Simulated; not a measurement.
# Ir(100) slab, 5 layers: phonon inputs changed

Which inputs matter for the phonons of Ir(100) slab, 5 layers, and which break the run?

Program: an electronic-structure code. Level of theory: DFT PBEsol, scalar-relativistic, plane waves, PAW; PAW set soft_1. Results are calculated unless marked as measured.

## (1) The starting structure

The cell holds 5 atoms: 5 Ir. Cell: a = 2.676 Å, b = 2.676 Å, c = 39.160 Å, α = 90.0°, β = 90.0°, γ = 90.0°. It derives from Ir. Vacuum lies along c.

As a file:

```cif
data_structure
_symmetry_space_group_name_H-M 'P 1'
_symmetry_Int_Tables_number 1
_cell_length_a 2.6762
_cell_length_b 2.6762
_cell_length_c 39.1600
_cell_angle_alpha 90.000
_cell_angle_beta 90.000
_cell_angle_gamma 90.000
_cell_volume 280.47
loop_
_atom_site_label
_atom_site_type_symbol
_atom_site_fract_x
_atom_site_fract_y
_atom_site_fract_z
_atom_site_occupancy
Ir1 Ir 0.00000 0.00000 0.16744 1
Ir2 Ir 0.50000 0.50000 0.21418 1
Ir3 Ir 0.00000 0.00000 0.26404 1
Ir4 Ir 0.50000 0.50000 0.31391 1
Ir5 Ir 0.00000 0.00000 0.36065 1
```

## (2) Linear response at the zone centre

The cell comes from relaxations at this level that are not shown. The zone centre comes first: it holds the modes that light can see, as far as symmetry allows. No field response is asked, since the mesh shows no gap.

File input.yaml:

```yaml
crystal:
  lattice:
    - [1.8923560767, 1.8923560767, 0.0]
    - [-1.8923560767, 1.8923560767, 0.0]
    - [0.0, 0.0, 39.16002864]
  atoms:
    - { symbol: Ir, position: [0.0, 0.0, 0.1674431579] }
    - { symbol: Ir, position: [0.5, 0.5, 0.2141816105] }
    - { symbol: Ir, position: [0.0, 0.0, 0.2640447507] }
    - { symbol: Ir, position: [0.5, 0.5, 0.3139078909] }
    - { symbol: Ir, position: [0.0, 0.0, 0.3606463435] }
  periodic: [true, true, false]
kpoints:
  mp_grid: { grid: [16, 16, 1] }
hamiltonian:
  xc: pbesol
  pseudopotentials: { kind: paw, paw: { folder: soft_1 }, xc_functional: pbe }
scf:
  occupations: { method: methfessel_paxton, width: 0.2 }
output:
  eigenvalues: true
phonons:
  method: dfpt
```

Command:

```bash
$ dft run input.yaml --threads 4 --pin off --max-ram 16384MiB --backend cpu --events-out ev --progress --plain --runs-dir out
```

Numbers of over 12 decimals in the logs are rounded to 6 here.

The program printed:

```text
Warning: crystal.symmetry: narrowed to the stabiliser of the run's FFT grids — unitary ops 16 → 8. A phonons.method: dfpt run fills in the rows of the dynamical matrix that it does not solve by its symmetry operations, which is exact only for operations that map its FFT grids onto themselves: filled in by any other, the frequencies could depend on the order in which like atoms are typed, or, by more than the grids' own error, on where the crystal sits among the grids' points. Excluded: 8 operations. The run can therefore solve more perturbations, solve them on more k-points, or both, and cost more. [rest of the remark cut]
Engine: dft, aarch64-unknown-linux-gnu
Pseudopotentials: kind: paw
Pseudopotential: Ir, paw, valence charge 17, recommended cutoff 420 eV (normal), soft_1/Ir.paw
Functional definition: PBEsol
  exchange = pbesol_x
  correlation = pbesol_c
Crystal: 5 atoms, lattice volume = 280.465 Å³
Basis set: ecut = 420 eV, 5471 PW (Γ), exchange–correlation on 36×36×540 points (8 copies of the dense FFT grid, shifted against one another)
Bands: 51, of which v1, the nominal top of the filled ones, is band 43 counted from 1 (42 counted from 0)
Symmetry: 16 space group operations
k-points: 73 of 256 (irreducible under 2 space group operations, time reversal used)
Non-local potential: Ir, projectors of the file, l = 0: 3, l = 1: 2, l = 2: 2, l = 3: 1
PAW form: soft (Blöchl's): semilocal exchange-correlation on the pseudo side does not see the compensation charge
PAW frozen core: Ir, regenerated for the run's functional, and the local potential with it (the file was generated under x = pbe(κ = 0.804, μ = 0.219515), c = pbe(β = 0.066725))
PAW one-centre angular grid: Ir, 590 points (default); XC on 64 Gauss nodes
Initial density: superposition of atomic densities (neutral atoms: chi_scale 0, normalization atom)
Initial wavefunctions: pseudopotential atomic-orbital guess
Functional: x = pbesol(κ = 0.804, μ = 0.123457), c = pbesol(β = 0.046)
iter 1 solved again at ethr=2.95e-3 eV; its pass at ethr=3.10e-3 eV (dr2=2.51e0 eV) is discarded
SCF iter   1: F=—  HF=-58999.968212 eV  |F-HF|=—  |Δ(HF+E_count)|=         —  Δρ=2.71e-2  dr2=2.51e0  ethr=2.95e-3  ⟨swp⟩=1.4  Hψ=32783  notcnv=0
preconditioner: auto → LDOS  [metal: Δε(μ)=0.006 eV  Ē_g=6.658 eV  σ=0.200 eV  W_gap=0.03  n_scr=26 (ndim 8)  ℏωp=14.9 eV  f_vac=0.706  D(μ)=4.32/eV (n_scr^D=20)  β→1.0]
SCF iter   2: F=—  HF=-59000.098021 eV  |F-HF|=—  |Δ(HF+E_count)|=   1.30e-1  S|Δr|=    0.00e0  Δρ=2.48e-2  dr2=3.20e0  ethr=2.95e-3  ⟨swp⟩=5.3  Hψ=10458  notcnv=0  defer=1
SCF iter   3: F=—  HF=-58999.211388 eV  |F-HF|=—  |Δ(HF+E_count)|=   8.87e-1  S|Δr|=    0.00e0  Δρ=3.52e-3  dr2=4.31e-2  ethr=2.95e-3  ⟨swp⟩=3.3  Hψ=8832  notcnv=0  defer=64
SCF iter   4: F=—  HF=-58999.232730 eV  |F-HF|=—  |Δ(HF+E_count)|=   2.13e-2  S|Δr|=    0.00e0  Δρ=2.09e-3  dr2=1.10e-2  ethr=5.07e-5  ⟨swp⟩=4.3  Hψ=10355  notcnv=0  defer=64
SCF iter   5: F=—  HF=-58999.229545 eV  |F-HF|=—  |Δ(HF+E_count)|=   3.18e-3  S|Δr|=    0.00e0  Δρ=5.33e-4  dr2=8.04e-4  ethr=1.29e-5  ⟨swp⟩=3.4  Hψ=8800  notcnv=0  defer=64
SCF iter   6: F=—  HF=-58999.229785 eV  |F-HF|=—  |Δ(HF+E_count)|=   2.40e-4  S|Δr|=    0.00e0  Δρ=4.26e-4  dr2=5.30e-4  ethr=9.46e-7  ⟨swp⟩=3.6  Hψ=9371  notcnv=0  defer=64
SCF iter   7: F=—  HF=-58999.229634 eV  |F-HF|=—  |Δ(HF+E_count)|=   1.50e-4  S|Δr|=    0.00e0  Δρ=2.12e-4  dr2=1.08e-4  ethr=6.24e-7  ⟨swp⟩=3.4  Hψ=7439  notcnv=0  defer=64
SCF iter   8: F=—  HF=-58999.229615 eV  |F-HF|=—  |Δ(HF+E_count)|=   1.95e-5  S|Δr|=    0.00e0  Δρ=2.10e-5  dr2=4.48e-6  ethr=1.27e-7  ⟨swp⟩=3.2  Hψ=8397  notcnv=0  defer=64
SCF iter   9: F=—  HF=-58999.229745 eV  |F-HF|=—  |Δ(HF+E_count)|=   1.30e-4  S|Δr|=    0.00e0  Δρ=6.42e-6  dr2=1.32e-7  ethr=5.27e-9  ⟨swp⟩=4.1  Hψ=8827  notcnv=0  defer=64
SCF iter  10: F=—  HF=-58999.229745 eV  |F-HF|=—  |Δ(HF+E_count)|=   1.05e-7  S|Δr|=    0.00e0  Δρ=2.87e-6  dr2=2.55e-8  ethr=1.55e-10  ⟨swp⟩=4.0  Hψ=9608  notcnv=0  defer=64
SCF iter  11: F=—  HF=-58999.229745 eV  |F-HF|=—  |Δ(HF+E_count)|=   1.84e-8  S|Δr|=    0.00e0  Δρ=5.43e-7  dr2=8.90e-10  ethr=3.00e-11  ⟨swp⟩=3.8  Hψ=9257  notcnv=0  defer=64
SCF iter  12: F=—  HF=-58999.229745 eV  |F-HF|=—  |Δ(HF+E_count)|=   6.98e-9  S|Δr|=    0.00e0  Δρ=1.65e-7  dr2=6.18e-11  ethr=1.05e-12  ⟨swp⟩=4.2  Hψ=9621  notcnv=0  defer=64
SCF iter  13: F=-58999.229745 eV  HF=-58999.229745 eV  |F-HF|=1.09e-10  |Δ(HF+E_count)|=  9.02e-10  S|Δr|=    0.00e0  Δρ=4.28e-8  dr2=6.46e-12  ethr=1.00e-12  ⟨swp⟩=23.6  Hψ=32772  notcnv=0
SCF 1 converged in 13 iterations: F = -58999.229745 eV  dr2 = 6.46e-12
  greatest PAW one-centre occupation: 1.000 electrons in one spin orbital (limit 2), on the Ir atom at site 3 (counted from 0), in its partial waves of l = 0
DFPT response loops at Γ: preconditioner auto → none (partly filled bands, converged f_vac=0.708); β = 0.50; Broyden in place of MSR1
SCF converged after 13 iterations
Stability not checked: this state was not tested for a lower state beside it, because cold or Methfessel-Paxton smearing, or corrected tetrahedra, fill the levels in a way that the test cannot read (fill_not_monotonic; see scf.lower_state_search)
Free energy (F): -58999.229745 eV
Harris-Foulkes:  -58999.229745 eV  (|F-HF|=1.09e-10)
Internal energy: -58999.234625 eV  (E = F + TS)
E sigma→0 (E₀):  -58999.230965 eV
Entropy (-TS):   0.004880 eV (0.976 meV/atom)
Fermi energy:    -5.685705 eV
Step filling:    the computed levels leave a gap of 0.0000 eV = 0.0 smearing widths at the electron count; against every level under it full and every level over it empty, smearing changes F+E_penalty+E_count by -0.392 meV and its σ→0 estimate by -1.612 meV
--- Per-component energies (eV) ---
  E_band       = -3074.487248
  E_kinetic    = 2701.264221
  E_local      = -612399.640373  (includes V_loc(G=0)·N_el)
  E_nonlocal   = 967.212771
  E_hartree    = 304175.933351
  E_xc         = -1143.600126
  E_vxc        = -1279.737703  (∫ρ·V_xc dr)
  E_paw        = -45650.569511  (= ΣΔE_a)
  E_vpaw       = -1415.454802  (= ΣTr[D̂ρ^β])
  E_aug_tail   = 0.001742  (compensation charges beyond the density's cutoff)
  E_ewald      = 292348.836559
  E_core_change = 1.326741  (= ΣΔE_core)
  E_smearing   = 0.004880  (= −TS)
  E_closure    = -0.000000  (closes the sum)
  Σ components = -58999.229745   (vs F -58999.229745, Δ=0.00e0)
--- Band table (eV; the first three rows and the last of 73) ---
  k-point 0: bands = [... 39 lower, -7.0017, -6.6309, -6.3134, -5.4500, -5.3548, -5.3548, -5.2218, -4.7455, ... 4 higher]
  k-point 1: bands = [... 39 lower, -6.7165, -6.6169, -6.2206, -6.1196, -5.8159, -5.2729, -5.0615, -4.8992, ... 4 higher]
  k-point 2: bands = [... 39 lower, -6.9793, -6.6702, -6.6058, -6.2003, -6.1551, -5.5560, -5.1194, -5.0924, ... 4 higher]
  k-point 72: bands = [... 39 lower, -4.9507, -4.1170, -4.1149, -3.8762, -3.3462, -3.3462, -2.4792, -2.4792, ... 4 higher]
--- Phonons (Γ-DFPT): 10 representative perturbations + reference, on 73 of 256 k-points (Σ response iterations 59) ---
  ASR residual: 6.774e-4 → 0.000e0 eV/Å²; symmetrization residual: 3.842e-4 eV/Å²
  The last average, over the group as it would stand without the narrowing to the FFT grids, took up to 2.749e-4 eV/Å² of the zone centre's force constants
  ASR residual per site (eV/Å²): 2.19e-4 6.77e-4 4.74e-4 1.35e-4 4.22e-5
  Γ frequencies (cm⁻¹): 0.00 0.00 0.00 58.57 58.57 90.70 108.24 108.24 148.81 148.81 150.04 150.04 164.08 196.33 205.68
  non-analytic LO–TO correction: not included (Born effective charges unavailable; polar crystals: no LO–TO splitting at Γ)
```

Wall time 6.3 min (4 threads of Arm Neoverse V2, shared host); peak memory 2.8 GiB.

This step gave:

```
gap on the k-mesh                                       : 0 eV
sum-rule residual before enforcement                    : 6.77e-4 eV/Å²
point group                                             : 4/mmm
area per atom                                           : 1.432 Å²
highest optical mode at the zone centre (no LO-TO term) : 205.7 cm⁻¹
lowest optical zone-centre mode                         : 58.57 cm⁻¹
```

Patterns of degenerate modes are one choice out of their space. Modes at Γ:

```csv
mode,frequency (cm⁻¹),symmetry
1,0.0,acoustic
2,0.0,acoustic
3,0.0,acoustic
4,58.6,Eg
5,58.6,Eg
6,90.7,A1g
7,108.2,Eu
8,108.2,Eu
9,148.8,Eg
10,148.8,Eg
11,150.0,Eu
12,150.0,Eu
13,164.1,A2u
14,196.3,A2u
15,205.7,A1g
```

Displacements in mode 4 (58.6 cm⁻¹), the largest set to 1:
```
Ir1 -1.00 -0.01  0.00
Ir2 -0.74 -0.01  0.00
Ir3  0.00  0.00  0.00
Ir4  0.74  0.01  0.00
Ir5  1.00  0.01  0.00
```

Displacements in mode 7 (108.2 cm⁻¹), the largest set to 1:
```
Ir1 -0.52  0.00  0.00
Ir2  0.02  0.00  0.00
Ir3  1.00  0.00  0.00
Ir4  0.02  0.00  0.00
Ir5 -0.52  0.00  0.00
```

Before it was imposed, the acoustic sum rule was missed by 6.8e-4 eV/Å². Small misses are needed for a sound result but don't prove that mesh and cutoff are converged. The lowest optical mode is real, 58.6 cm⁻¹.

## (3) The dispersion

Stability and thermal properties need the whole zone. Linear response on a 2×2×1 q mesh gives force constants as far as a supercell of that size would.

Changes to input.yaml since step 2:

```diff
@@ -23 +23,6 @@
   method: dfpt
+  qmesh: [2, 2, 1]
+  temperatures: { t_max: 1000, t_step: 50 }
+  qpath:
+    path: [[0.0, 0.0, 0.0], [0.0, 0.5, 0.0], [0.5, 0.5, 0.0], [0.0, 0.0, 0.0]]
+    npoints: 10
```

The program printed:

```text
[...]
Crystal: 5 atoms, lattice volume = 280.465 Å³
Basis set: ecut = 420 eV, 5471 PW (Γ), exchange–correlation on 36×36×540 points (8 copies of the dense FFT grid, shifted against one another)
Bands: 51, of which v1, the nominal top of the filled ones, is band 43 counted from 1 (42 counted from 0)
Symmetry: 16 space group operations
k-points: 45 of 256 (irreducible under 8 space group operations)
[...]
SCF iter  13: F=-58999.229745 eV  HF=-58999.229745 eV  |F-HF|=2.98e-10  |Δ(HF+E_count)|=  7.79e-10  S|Δr|=    0.00e0  Δρ=3.70e-8  dr2=4.61e-12  ethr=1.00e-12  ⟨swp⟩=22.6  Hψ=19884  notcnv=0
SCF 1 converged in 13 iterations: F = -58999.229745 eV  dr2 = 4.61e-12
[...]
phonons: the bands overlap, so this run is a metal and interpolates without the dipole-dipole term. If the crystal is really an insulator or semiconductor, its LO-TO splitting is missing
NSCF: frozen V_eff on 45 k-points
WARN: eigensolver did not converge (k=26): 1 band(s) unlocked after 3 eigensolves, warm-restarted (20 sweeps on the last) at ethr=2.87e-12 eV (storage-precision floor; scheduled 1.00e-12 eV) (lowest unlocked band 50, counted from 0; max residual 1.22e-4 eV among the unlocked bands, 1.22e-4 eV over every band; other slots of this pass that fall short are told together in one closing line; warning suppressed until the next SCF loop or pass starts)
WARN: eigensolver did not converge in 4 slots of this pass, the one above among them; of largest residual over every band (k=35): 1 band(s) unlocked (lowest unlocked band 50, counted from 0; max residual 5.43e-4 eV among the unlocked bands, 5.43e-4 eV over every band); of lowest unlocked band (k=26): band 50
[...]
DFPT response loops at q = (0, 0, 0) (fractional): preconditioner auto → none (partly filled bands, converged f_vac=0.708); β = 0.50; Broyden in place of MSR1
[...]
SCF converged after 13 iterations
[...]
Free energy (F): -58999.229745 eV
[...]
Internal energy: -58999.234625 eV  (E = F + TS)
E sigma→0 (E₀):  -58999.230965 eV
Entropy (-TS):   0.004880 eV (0.976 meV/atom)
Fermi energy:    -5.685702 eV
[...]
--- Band table (eV; the first three rows and the last of 45) ---
  k-point 0: bands = [... 39 lower, -7.0017, -6.6309, -6.3134, -5.4500, -5.3548, -5.3548, -5.2218, -4.7455, ... 4 higher]
  k-point 1: bands = [... 39 lower, -6.7165, -6.6169, -6.2206, -6.1196, -5.8159, -5.2729, -5.0615, -4.8992, ... 4 higher]
  k-point 2: bands = [... 39 lower, -6.9793, -6.6702, -6.6058, -6.2003, -6.1551, -5.5560, -5.1194, -5.0924, ... 4 higher]
  k-point 44: bands = [... 39 lower, -4.9507, -4.1170, -4.1149, -3.8762, -3.3462, -3.3462, -2.4792, -2.4792, ... 4 higher]
--- Phonons (Γ-DFPT): 10 representative perturbations + reference (Σ response iterations 47) ---
  ASR residual: 6.639e-4 → 0.000e0 eV/Å²; symmetrization residual: 3.779e-4 eV/Å²
[...]
ASR residual per site (eV/Å²): 3.10e-4 6.64e-4 4.90e-4 1.04e-4 6.92e-5
[...]
--- Phonons (arbitrary-q DFPT): 3 irreducible q on the 2×2×1 mesh ---
  q = [0.0000, 0.0000, 0.0000] (star 1, of the zone-centre solve; hermiticity 3.90e-5, symmetrization 4.35e-13, taken by the last average 1.46e-5): -0.00 -0.00 0.00 58.57 58.57 90.70 108.24 108.24 148.81 148.81 150.04 150.04 164.08 196.33 205.68
  q = [0.0000, -0.5000, 0.0000] (star 2, 10 solved perturbations in 1055 linear systems a pass and spin channel, the states on 130 of 256 k-point pairs; hermiticity 9.52e-6, symmetrization 1.59e-9, taken by the last average 1.42e-5): 105.43 105.46 108.52 115.05 118.46 125.41 126.34 127.47 129.41 153.52 187.40 198.38 204.75 208.69 216.66
[...]
sum rule: each row above includes the acoustic sum rule's correction from the zone centre's row sums; it moved no ω² by more than (0.97 cm⁻¹)²
  mesh force constants: q→R imaginary residual 1.09e-17; ASR residual 6.639e-4 → 0.000e0 eV/Å²; symmetrization residual 1.599e-14 eV/Å²
  interpolated dispersion: 31 rows × 15 modes
  density of states and harmonic sums: on the 24×24×1 q-mesh, interpolated from the force constants of a 2×2×1 supercell (no non-analytic term)
  largest difference from the sums on the solved wave vectors: F 1.44e-1 eV, S 2.09e-4 and C_V 6.42e-5 eV/K
  zero-point energy: 0.136122 eV/cell   skipped modes (ω ≤ 0): 3   left out of the sums: 3.47e-4 of the cell's modes: C_V's classical limit lies that fraction below 3 k_B per atom; for a crystal, a wire or a layer, F and S can be off by more, and a phonons.interpolated_qmesh denser along its periods is the remedy for the sampling
```

Run time: 19 min. Hardware: 4 threads; peak memory 3.9 GiB.

Numbers from this step:

| Quantity | Value |
| --- | --- |
| sum-rule residual before enforcement | 6.64e-4 eV/Å² |
| lowest frequency on the path | 0 cm⁻¹ |
| highest frequency on the path or at a solved wavevector | 216.7 cm⁻¹ |
| mean frequency | 146.4 cm⁻¹ |
| lowest mode on the q mesh (acoustic modes at Γ apart) | 58.57 cm⁻¹ |

Frequencies (cm⁻¹) solved at each irreducible wavevector; negative means imaginary. Frequencies by wavevector, by row:

```csv
q in reciprocal lattice units,star,mode 1,mode 2,mode 3,mode 4,mode 13,mode 14,mode 15
0 0 0,1,0,0,0,58.6,164.1,196.3,205.7
0 -0.5 0,2,105.4,105.5,108.5,115,204.8,208.7,216.7
-0.5 -0.5 0,1,139.3,151.3,151.3,155.7,182.6,199.6,199.6
```

Symmetry leaves 3 wavevectors to solve. The lowest mode among them, the acoustic zeros apart, lies at Γ and is real, 58.6 cm⁻¹.

## (4) Test: one atom moved

The change under test: one atom moved. Away from rest the second derivatives are not those of a minimum. Against the base run the input also has no q mesh and a cap on SCF iterations.

input.yaml, the sections that differ from step 3:

```yaml
crystal:
  lattice:
    - [1.8923560767, 1.8923560767, 0.0]
    - [-1.8923560767, 1.8923560767, 0.0]
    - [0.0, 0.0, 39.16002864]
  atoms:
    - { symbol: Ir, position: [0.0211376709, -0.0211376709, 0.1674431579] }
    - { symbol: Ir, position: [0.5, 0.5, 0.2141816105] }
    - { symbol: Ir, position: [0.0, 0.0, 0.2640447507] }
    - { symbol: Ir, position: [0.5, 0.5, 0.3139078909] }
    - { symbol: Ir, position: [0.0, 0.0, 0.3606463435] }
  periodic: [true, true, false]
scf:
  occupations: { method: methfessel_paxton, width: 0.2 }
  max_iter: 80
phonons:
  method: dfpt
# kpoints, hamiltonian, output: as in step 3
```

The program printed:

```text
zone centre: on kpoints.mp_grid the ground state, and the responses unless they are solved on pairs of k-points, stand on 73 of the mesh's 256 k-points, reduced under 2 symmetry operations, with k and −k counted as one. Each operation leaves every solved displacement unchanged or reverses it
[...]
Crystal: 5 atoms, lattice volume = 280.465 Å³
Basis set: ecut = 420 eV, 5471 PW (Γ), exchange–correlation on 36×36×540 points (8 copies of the dense FFT grid, shifted against one another)
Bands: 51, of which v1, the nominal top of the filled ones, is band 43 counted from 1 (42 counted from 0)
Symmetry: 2 space group operations
k-points: 73 of 256 (time reversal used)
[...]
SCF iter  14: F=-58999.207354 eV  HF=-58999.207354 eV  |F-HF|=2.33e-10  |Δ(HF+E_count)|=   1.46e-9  S|Δr|=    0.00e0  Δρ=2.74e-8  dr2=2.53e-12  ethr=1.00e-12  ⟨swp⟩=23.7  Hψ=32956  notcnv=0
SCF 1 converged in 14 iterations: F = -58999.207354 eV  dr2 = 2.53e-12
[...]
SCF converged after 14 iterations
[...]
Free energy (F): -58999.207354 eV
[...]
Internal energy: -58999.211781 eV  (E = F + TS)
E sigma→0 (E₀):  -58999.208461 eV
Entropy (-TS):   0.004427 eV (0.885 meV/atom)
Fermi energy:    -5.680352 eV
[...]
--- Band table (eV; the first three rows and the last of 73) ---
  k-point 0: bands = [... 39 lower, -6.9783, -6.6150, -6.2956, -5.4416, -5.3557, -5.3524, -5.2157, -4.7471, ... 4 higher]
  k-point 1: bands = [... 39 lower, -6.7130, -6.5998, -6.2090, -6.1122, -5.8082, -5.2714, -5.0619, -4.8938, ... 4 higher]
  k-point 2: bands = [... 39 lower, -6.9673, -6.6669, -6.5978, -6.2005, -6.1352, -5.5503, -5.1269, -5.0818, ... 4 higher]
  k-point 72: bands = [... 39 lower, -4.9434, -4.1118, -4.1094, -3.8720, -3.3420, -3.3404, -2.4742, -2.4673, ... 4 higher]
[...]
k mesh reduced under 2 symmetry operations, with k and −k counted as one. Each operation leaves every solved displacement unchanged or reverses it
  ASR residual: 6.128e-4 → 0.000e0 eV/Å²; symmetrization residual: 3.477e-4 eV/Å²
  ASR residual per site (eV/Å²): 2.88e-4 6.13e-4 4.26e-4 5.10e-4 2.67e-4
[...]
```

Elapsed: 8.5 min, on 4 threads; peak memory 2.8 GiB.

The run finished. A setting was moved off its sound value on purpose, so it serves as a test and not as the result.

The fault put into the input: an atom off its rest position.

[end of part 1 of 2]

[Logs are printed without paths, hosts, clocks, repeated set-up lines and the standing remarks that a program may print on its own settings, such as how far it seeks lower states.]

[Hosts, paths, dates, database ids (printed as entryN), source tags and the programs' standing remarks are cut or masked in the printed files.]
